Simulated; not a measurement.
# Phonon-limited resistivity of ScAl3 (Pm-3m), part 2 of 3

The plan: relax ScAl3 (Pm-3m), check its phonons, and, if the lattice is stable, compute its Eliashberg function and ρ(T).

DFT PBE, scalar-relativistic, plane waves, PAW.

So far. Step 2 (Relaxing cell and atoms): The largest force is now zero by symmetry and the largest stress component 0.010 GPa, small enough for phonons. Step 3 (Phonons: q 2×2×2, k 4×4×4): Among the solved wavevectors the lowest mode, translations apart, is -77.2 cm⁻¹, imaginary. The relaxed cell has a = 4.106 Å (conventional setting).

## Step 4: Phonons by linear response: q 2×2×2, k 6×6×6

An imaginary mode on so few k-points may come from the sampling, so the phonons are repeated with another k mesh.

The input, input.yaml:

```yaml
crystal:
  lattice:
    - [4.1063592485, 0.0, 0.0]
    - [0.0, 4.1063592485, 0.0]
    - [0.0, 0.0, 4.1063592485]
  atoms:
    - { symbol: Sc, position: [0.0, 0.0, 0.0] }
    - { symbol: Al, position: [0.5, 0.0, 0.5] }
    - { symbol: Al, position: [0.0, 0.5, 0.5] }
    - { symbol: Al, position: [0.5, 0.5, 0.0] }
kpoints:
  mp_grid: { grid: [6, 6, 6] }
hamiltonian:
  xc: pbe
scf:
  occupations: { method: methfessel_paxton, width: 0.2 }
output:
  eigenvalues: true
phonons:
  method: dfpt
  qmesh: [2, 2, 2]
  temperatures: { t_max: 1000, t_step: 50 }
  qpath:
    path:
      - [[0.0, 0.0, 0.0], [0.0, 0.5, 0.0], [0.5, 0.5, 0.0], [0.0, 0.0, 0.0], [0.5, 0.5, 0.5], [0.0, 0.5, 0.0]]
      - [[0.5, 0.5, 0.5], [0.5, 0.5, 0.0]]
    npoints: 10
```

On the command line:

```console
$ dft run input.yaml --threads 4 --pin off --max-ram 10240MiB --backend cpu --events-out ev --progress --plain --runs-dir out
```

Numbers of over 12 decimals in the logs are rounded to 6 here.

What it wrote:

```text
[...]
Crystal: 4 atoms, lattice volume = 69.242 Å³
Basis set: ecut = 420 eV, 1357 PW (Γ), exchange–correlation on 60×60×60 points (8 copies of the dense FFT grid, shifted against one another)
Bands: 14, of which v1, the nominal top of the filled ones, is band 10 counted from 1 (9 counted from 0)
Symmetry: 48 space group operations
k-points: 20 of 216
[...]
SCF iter   1: F=—  HF=-3750.123058 eV  |F-HF|=—  |Δ(HF+E_count)|=         —  Δρ=2.35e-3  dr2=1.04e-2  ethr=1.77e-3  ⟨swp⟩=5.5  Hψ=3524  notcnv=0
automatic band count: the SCF goes on with 18 bands, as 14 were too few: they end inside the smearing window of the response
[...]
SCF iter   2: F=—  HF=-3750.121258 eV  |F-HF|=—  |Δ(HF+E_count)|=   1.80e-3  S|Δr|=    0.00e0  Δρ=1.18e-3  dr2=1.87e-3  ethr=5.22e-5  ⟨swp⟩=1.0  Hψ=520  notcnv=0
[...]
SCF iter   8: F=-3750.120802 eV  HF=-3750.120802 eV  |F-HF|=0.00e0  |Δ(HF+E_count)|=  1.41e-11  S|Δr|=    0.00e0  Δρ=3.21e-8  dr2=4.86e-13  ethr=1.00e-12  ⟨swp⟩=7.2  Hψ=1818  notcnv=0
SCF 1 converged in 8 iterations: F = -3750.120802 eV  dr2 = 4.86e-13
[...]
SCF iter   2: F=-3750.120802 eV  HF=-3750.120802 eV  |F-HF|=4.55e-13  |Δ(HF+E_count)|=   9.05e-8  S|Δr|=    0.00e0  Δρ=6.54e-8  dr2=2.33e-12  ethr=1.00e-12  ⟨swp⟩=3.8  Hψ=863  notcnv=0
SCF 2 converged in 2 iterations: F = -3750.120802 eV  dr2 = 2.33e-12
[...]
SCF converged after 8 iterations
[...]
Free energy (F): -3750.120802 eV
[...]
Internal energy: -3750.114598 eV  (E = F + TS)
E sigma→0 (E₀):  -3750.119251 eV
Entropy (-TS):   -0.006204 eV (-1.551 meV/atom)
Fermi energy:    9.225016 eV
Step filling:    the computed levels leave a gap of 0.0247 eV = 0.1 smearing widths at the electron count; against every level under it full and every level over it empty, smearing changes F+E_penalty+E_count by -4.066 meV and its σ→0 estimate by -2.515 meV
[...]
--- Band table (eV; the first three rows and the last of 20) ---
  k-point 0: bands = [... 6 lower, 6.4923, 7.2961, 7.2961, 7.2961, 10.3662, 10.3915, 10.3915, 10.3915, ... 4 higher]
  k-point 1: bands = [... 6 lower, 6.6910, 7.3288, 7.3288, 8.2504, 10.2589, 10.2589, 10.4668, 11.2662, ... 4 higher]
  k-point 2: bands = [... 6 lower, 7.2239, 7.3860, 7.3860, 9.3757, 10.1033, 10.1033, 10.6299, 10.6942, ... 4 higher]
  k-point 19: bands = [... 6 lower, 4.3271, 4.6931, 6.1537, 6.1537, 6.1537, 10.0202, 11.6764, 11.6764, ... 4 higher]
[...]
ASR residual: 4.784e-5 → 0.000e0 eV/Å²; symmetrization residual: 2.431e-6 eV/Å²
  ASR residual per site (eV/Å²): 1.70e-5 4.78e-5 4.78e-5 4.78e-5
[...]
--- Phonons (arbitrary-q DFPT): 4 irreducible q on the 2×2×2 mesh ---
[...]
interpolated dispersion: 62 rows × 12 modes
[...]
zero-point energy: 0.172172 eV/cell   skipped modes (ω ≤ 0): 3   left out of the sums: 6.10e-5 of the cell's modes: C_V's classical limit lies that fraction below 3 k_B per atom; for a crystal, a wire or a layer, F and S can be off by more, and a phonons.interpolated_qmesh denser along its periods is the remedy for the sampling
```

Wall time 26 s (4 threads of Arm Neoverse V2, shared host); peak memory 0.55 GiB; 97 s of CPU time.

Numbers from this step:

| Quantity | Value |
| --- | --- |
| zero point energy | 0.1722 eV/cell |
| share of imaginary modes in the plain interpolation between solved wavevectors | 0 |
| highest frequency, solved or plainly interpolated | 329.9 cm⁻¹ |
| Debye temperature (second moment) | 443 K |

Solved on the 2×2×2 mesh alone; all other wavevectors are interpolated. The phonon branches at the labelled points (cm⁻¹):

| point | branch 1 | branch 2 | branch 3 | branch 4 | branch 9 | branch 10 | branch 11 | branch 12 |
| --- | --- | --- | --- | --- | --- | --- | --- | --- |
| Γ | 0 | 0 | 0 | 230 | 253 | 330 | 330 | 330 |
| halfway | 97 | 97 | 129 | 222 | 261 | 306 | 320 | 320 |
| X | 172 | 172 | 179 | 179 | 270 | 270 | 304 | 304 |
| halfway | 168 | 172 | 194 | 194 | 276 | 286 | 286 | 309 |
| M | 161 | 179 | 179 | 216 | 243 | 302 | 302 | 302 |
| halfway | 112 | 134 | 181 | 208 | 270 | 302 | 307 | 312 |
| Γ | 0 | 0 | 0 | 230 | 253 | 330 | 330 | 330 |
| halfway | 135 | 135 | 198 | 198 | 252 | 283 | 316 | 316 |
| R | 136 | 136 | 174 | 174 | 260 | 326 | 326 | 326 |
| halfway | 167 | 172 | 174 | 183 | 255 | 292 | 301 | 322 |
| X | 172 | 172 | 179 | 179 | 270 | 270 | 304 | 304 |
| jump to R | 136 | 136 | 174 | 174 | 260 | 326 | 326 | 326 |
| halfway | 149 | 168 | 176 | 176 | 249 | 314 | 314 | 317 |
| M | 161 | 179 | 179 | 216 | 243 | 302 | 302 | 302 |

Lowest modes at the softest wavevector of the mesh. The modes at q = (0.500, 0.500, 0.500) (shares of kinetic energy by element, %):

| mode | frequency (cm⁻¹) | Sc % | Al % |
| --- | --- | --- | --- |
| 1 | 136.0 | 0 | 100 |
| 2 | 136.0 | 0 | 100 |
| 3 | 174.0 | 66 | 34 |
| 4 | 174.0 | 66 | 34 |
| 5 | 174.0 | 66 | 34 |
| 6 | 232.4 | 0 | 100 |

Displacements in mode 1 (136.0 cm⁻¹), the largest set to 1, in the home cell:
```
Sc1  0.00  0.00  0.00
Al2  0.00  0.15  0.00
Al3 -1.00  0.00  0.00
Al4  0.00  0.00  0.85
```

Displacements in mode 6 (232.4 cm⁻¹), the largest set to 1, in the home cell:
```
Sc1  0.00  0.00  0.00
Al2 -0.26  0.00 -1.00
Al3  0.00  0.26  0.26
Al4 -0.26  1.00  0.00
```

Among the solved wavevectors the lowest mode, translations apart, is 136 cm⁻¹, so these are real on this k mesh.

## Step 5: Electron–phonon run: q 2×2×2, k 6×6×6, scattering 8×8×8

Phonons, couplings and the Boltzmann equation in one run.

input.yaml, as its differences from that of step 4:

```diff
@@ -27 +27,5 @@
     npoints: 10
+  electrical_resistivity:
+    mesh: [8, 8, 8]
+    temperatures: [20.0, 50.0, 77.0, 100.0, 150.0, 200.0, 300.0, 400.0, 600.0, 800.0]
+  superconductivity: { mesh: [8, 8, 8] }
```

What it wrote:

```text
[...]
Crystal: 4 atoms, lattice volume = 69.242 Å³
Basis set: ecut = 420 eV, 1357 PW (Γ), exchange–correlation on 60×60×60 points (8 copies of the dense FFT grid, shifted against one another)
Bands: 14, of which v1, the nominal top of the filled ones, is band 10 counted from 1 (9 counted from 0)
Symmetry: 48 space group operations
k-points: 20 of 216
[...]
SCF iter   1: F=—  HF=-3750.123058 eV  |F-HF|=—  |Δ(HF+E_count)|=         —  Δρ=2.35e-3  dr2=1.04e-2  ethr=1.77e-3  ⟨swp⟩=5.5  Hψ=3524  notcnv=0
[...]
SCF iter   8: F=-3750.120802 eV  HF=-3750.120802 eV  |F-HF|=0.00e0  |Δ(HF+E_count)|=  1.41e-11  S|Δr|=    0.00e0  Δρ=3.21e-8  dr2=4.86e-13  ethr=1.00e-12  ⟨swp⟩=7.2  Hψ=1818  notcnv=0
SCF 1 converged in 8 iterations: F = -3750.120802 eV  dr2 = 4.86e-13
[...]
SCF iter   2: F=-3750.120802 eV  HF=-3750.120802 eV  |F-HF|=4.55e-13  |Δ(HF+E_count)|=   9.05e-8  S|Δr|=    0.00e0  Δρ=6.54e-8  dr2=2.33e-12  ethr=1.00e-12  ⟨swp⟩=3.8  Hψ=863  notcnv=0
SCF 2 converged in 2 iterations: F = -3750.120802 eV  dr2 = 2.33e-12
[...]
Bands: 18, of which v1, the nominal top of the filled ones, is band 10 counted from 1 (9 counted from 0)
SCF iter   1: F=—  HF=-3750.123058 eV  |F-HF|=—  |Δ(HF+E_count)|=         —  Δρ=2.35e-3  dr2=1.04e-2  ethr=1.77e-3  ⟨swp⟩=5.5  Hψ=1961  notcnv=0
[...]
SCF iter   8: F=-3750.120802 eV  HF=-3750.120802 eV  |F-HF|=0.00e0  |Δ(HF+E_count)|=  1.41e-11  S|Δr|=    0.00e0  Δρ=3.20e-8  dr2=4.91e-13  ethr=1.00e-12  ⟨swp⟩=1.0  Hψ=797  notcnv=0
SCF 3 converged in 8 iterations: F = -3750.120802 eV  dr2 = 4.91e-13
[...]
SCF converged after 8 iterations
[...]
Free energy (F): -3750.120802 eV
[...]
Internal energy: -3750.114598 eV  (E = F + TS)
E sigma→0 (E₀):  -3750.119251 eV
Entropy (-TS):   -0.006204 eV (-1.551 meV/atom)
Fermi energy:    9.225016 eV
[...]
--- Band table (eV; the first three rows and the last of 20) ---
  k-point 0: bands = [... 6 lower, 6.4923, 7.2961, 7.2961, 7.2961, 10.3662, 10.3915, 10.3915, 10.3915, ... 4 higher]
  k-point 1: bands = [... 6 lower, 6.6910, 7.3288, 7.3288, 8.2504, 10.2589, 10.2589, 10.4668, 11.2662, ... 4 higher]
  k-point 2: bands = [... 6 lower, 7.2239, 7.3860, 7.3860, 9.3757, 10.1033, 10.1033, 10.6299, 10.6942, ... 4 higher]
  k-point 19: bands = [... 6 lower, 4.3271, 4.6931, 6.1537, 6.1537, 6.1537, 10.0202, 11.6764, 11.6764, ... 4 higher]
[...]
ASR residual: 5.141e-5 → 0.000e0 eV/Å²; symmetrization residual: 9.469e-8 eV/Å²
  ASR residual per site (eV/Å²): 1.06e-5 5.14e-5 5.14e-5 5.14e-5
[...]
--- Phonons (arbitrary-q DFPT): 4 irreducible q on the 2×2×2 mesh ---
[...]
interpolated dispersion: 62 rows × 12 modes
[...]
--- Electrical resistivity: potentials and phonons of a 2×2×2 supercell ---
  scattering by harmonic phonons alone, with no dipole-dipole term; scattering by other electrons, impurities, surfaces and spin disorder is left out, and so is spin–orbit coupling
  the resistivity is that of a variational response, whose dependence on the energy is improved iteratively
  at the Fermi level of each mesh (of a tensor a third of its trace):
           mesh   spin    states/(eV spin)  plasma energy (eV)         λ      λ_tr    ħω_log (meV)
          8×8×8                     0.6656              5.4023    0.2174    0.2248          27.758
          4×4×4                     1.3954              4.5222    0.4456    0.5071          28.189
  resistivity on the deck's mesh, µΩ·cm:
     T (K)       trace/3  mesh converged            xx            yy            zz    lowest order   relaxation time
     20.00     8.9417e-4              no     8.9417e-4     8.9417e-4     8.9417e-4       2.0221e-3         1.3879e-3
     50.00     9.4051e-2              no     9.4051e-2     9.4051e-2     9.4051e-2       1.5073e-1         1.0651e-1
     77.00     5.1960e-1              no     5.1960e-1     5.1960e-1     5.1960e-1       6.9896e-1         5.4136e-1
    100.00      1.1837e0              no      1.1837e0      1.1837e0      1.1837e0        1.4307e0          1.2066e0
    150.00      3.0994e0              no      3.0994e0      3.0994e0      3.0994e0        3.3618e0          3.1307e0
    200.00      5.1331e0              no      5.1331e0      5.1331e0      5.1331e0        5.3773e0          5.1852e0
    300.00      8.9896e0              no      8.9896e0      8.9896e0      8.9896e0        9.2454e0          9.0892e0
    400.00      1.2569e1              no      1.2569e1      1.2569e1      1.2569e1        1.2871e1          1.2712e1
    600.00      1.9237e1              no      1.9237e1      1.9237e1      1.9237e1        1.9660e1          1.9454e1
    800.00      2.5588e1              no      2.5588e1      2.5588e1      2.5588e1        2.6132e1          2.5865e1
  mean free path at 20 K (of a tensor a third of its trace): 262559 nm by what each carries, 159550 by the Fermi surface alone
  Hall coefficient in a weak field at 20 K (a third of the trace): -4.320e-10 m³/C (how far it moves between the two finest meshes is not known); by each state's relaxation time: -8.194e-10 m³/C; by a constant relaxation time: -2.767e-10 m³/C
[...]
the resistivity times a path that all electrons share, by the Fermi surface of the deck's mesh alone (a third of the trace): 1.427e-15 Ω·m²
  not converged in the mesh (λ; λ_tr; the resistivity at 20 K by 57.65 %; the resistivity at 50 K by 219.99 %; the resistivity at 77 K by 206.38 %; the resistivity at 100 K by 196.62 %; the resistivity at 150 K by 179.68 %; the resistivity at 200 K by 160.83 %; the resistivity at 300 K by 129.40 %; the resistivity at 400 K by 110.14 %; the resistivity at 600 K by 88.55 %; the resistivity at 800 K by 75.75 %): between [...]
  vibrations of 8 cells: unjudged by the run; compare a larger repeat
  the changes of the potential over all sites missed a rigid shift's by 0.00 % (the site terms' by 0.03 %)
  at the force constants' own smearing the fine mesh and the k-points of their solves give squared frequencies that differ by 17.9 % of the larger at the most, at (0, 0, -0.5)
--- Superconductivity: potentials and phonons of a 2×2×2 supercell ---
           mesh         λ    ħω_log (meV)  μ* declared at (meV)
          8×8×8    0.2174          27.758               30.071
          4×4×4    0.4456          28.189               30.319
  λ by the species' shares of the modes' patterns: Sc 0.0601, Al 0.1573
  with the Fermi level up to 41.7 meV (the hardest mode) off, states and modes as they are: density of states 0.6622 to 1.0064 /eV of one spin and cell, λ 0.2138 to 0.3417
  transition temperature on the deck's mesh (K), isotropic and anisotropic, restricted to the Fermi surface (FSR) and over the full bandwidth (FBW), and the last with the density of states resolved in a narrower window:
        μ*   McMillan   Allen–Dynes      iso. FSR      iso. FBW    aniso. FSR    aniso. FBW  narrow window
      0.08      0.012         0.012    none_found    none_found    none_found    none_found     none_found
      0.10      0.001         0.001    none_found    none_found    none_found    none_found     none_found
      0.12      0.000         0.000    none_found    none_found    none_found    none_found     none_found
      0.13      0.000         0.000    none_found    none_found    none_found    none_found     none_found
      0.14      0.000         0.000    none_found    none_found    none_found    none_found     none_found
      0.16      0.000         0.000    none_found    none_found    none_found    none_found     none_found
      0.20          -             -    none_found    none_found    none_found    none_found     none_found
  none_found: no transition down to 0.1 K
  isotope coefficients −∂ln Tc/∂ln M under μ* = 0.13, the force constants as they are, of the isotropic transitions restricted to the Fermi surface and over the full bandwidth: Sc - and -, Al - and -
  not converged in the mesh (λ, the transition temperature): between neighbouring meshes, the two finest first, λ moves by 105.01 % and the anisotropic transition temperature over the full bandwidth at μ* = 0.13 by (not known); converged means that the two finest part by at most 2.00 % and 5.00 %
  vibrations of 8 cells: unjudged by the run; compare a larger repeat
[...]
```

Elapsed: 2 min, on 4 threads; peak memory 2.9 GiB.

This step gave:

* resistivity at 300 K: 8.99 μΩ cm
* coupling constant λ: 0.2174
* density of states at the Fermi level: 0.6656 states/eV a spin and cell
* log mean phonon energy ħω_log: 27.76 meV
* transport coupling constant λ_tr: 0.2248, 0.2248, 0.2248 (xx, yy, zz)
* Drude plasma energy: 5.402, 5.402, 5.402 eV (xx, yy, zz)
* resistivity times mean free path: 14.27, 14.27, 14.27 × 10⁻¹⁶ Ω m² (xx, yy, zz)
* second-moment phonon energy ħω₂: 30.07 meV

Some points of the scattering mesh along the symmetry lines, up to three branches each (those of largest λ), at most 39 rows; the frequencies are those of the scattering step, which can differ from the solved and plainly interpolated ones; single rows converge slowly. Mode couplings:

| q1 | q2 | q3 | branch | ħω (meV) | λ_q | half width (meV) |
| --- | --- | --- | --- | --- | --- | --- |
| 0.125 | 0.5 | 0 | 5 | 27.49 | 0.0228 | 0.0359 |
| 0.125 | 0.5 | 0 | 6 | 29.72 | 0.0357 | 0.0659 |
| 0.125 | 0.5 | 0 | 9 | 33.97 | 0.0257 | 0.0621 |
| 0.25 | 0.25 | 0 | 3 | 24.62 | 0.026 | 0.033 |
| 0.25 | 0.25 | 0 | 5 | 28.12 | 0.0387 | 0.064 |
| 0.25 | 0.25 | 0 | 10 | 37.52 | 0.0318 | 0.0935 |
| 0.375 | 0.375 | 0.375 | 1 | 19.82 | 0.0107 | 0.0088 |
| 0.375 | 0.375 | 0.375 | 5 | 23.35 | 0.0356 | 0.0406 |
| 0.375 | 0.375 | 0.375 | 9 | 33.41 | 0.028 | 0.0655 |
| 0 | 0.5 | 0 | 1 | 21.28 | 0.0347 | 0.0329 |
| 0 | 0.5 | 0 | 2 | 21.28 | 0.0347 | 0.0329 |
| 0 | 0.5 | 0 | 5 | 28.55 | 0.0616 | 0.105 |
| 0.5 | 0.5 | 0 | 7 | 30.37 | 0.0518 | 0.1 |
| 0.5 | 0.5 | 0 | 8 | 30.37 | 0.0518 | 0.1 |
| 0.5 | 0.5 | 0 | 9 | 31.18 | 0.0948 | 0.193 |

Some states were left unconverged by the eigensolver. By its own test the run is not converged in the mesh. λ = 0.217 and 8.99 μΩ cm at 300 K. The run's own test puts 129 % between its two finest meshes on the component of the resistivity at 300 K that moves most, so it is not converged. By the run's own test λ moves by 105 % between its two finest scattering meshes.

(Part 2 of 3 ends here.)

[Logs are printed without paths, hosts, clocks, repeated set-up lines and the standing remarks that a program may print on its own settings, such as how far it seeks lower states.]

[Hosts, paths, dates, database ids (printed as entryN), source tags and the programs' standing remarks are cut or masked in the printed files.]
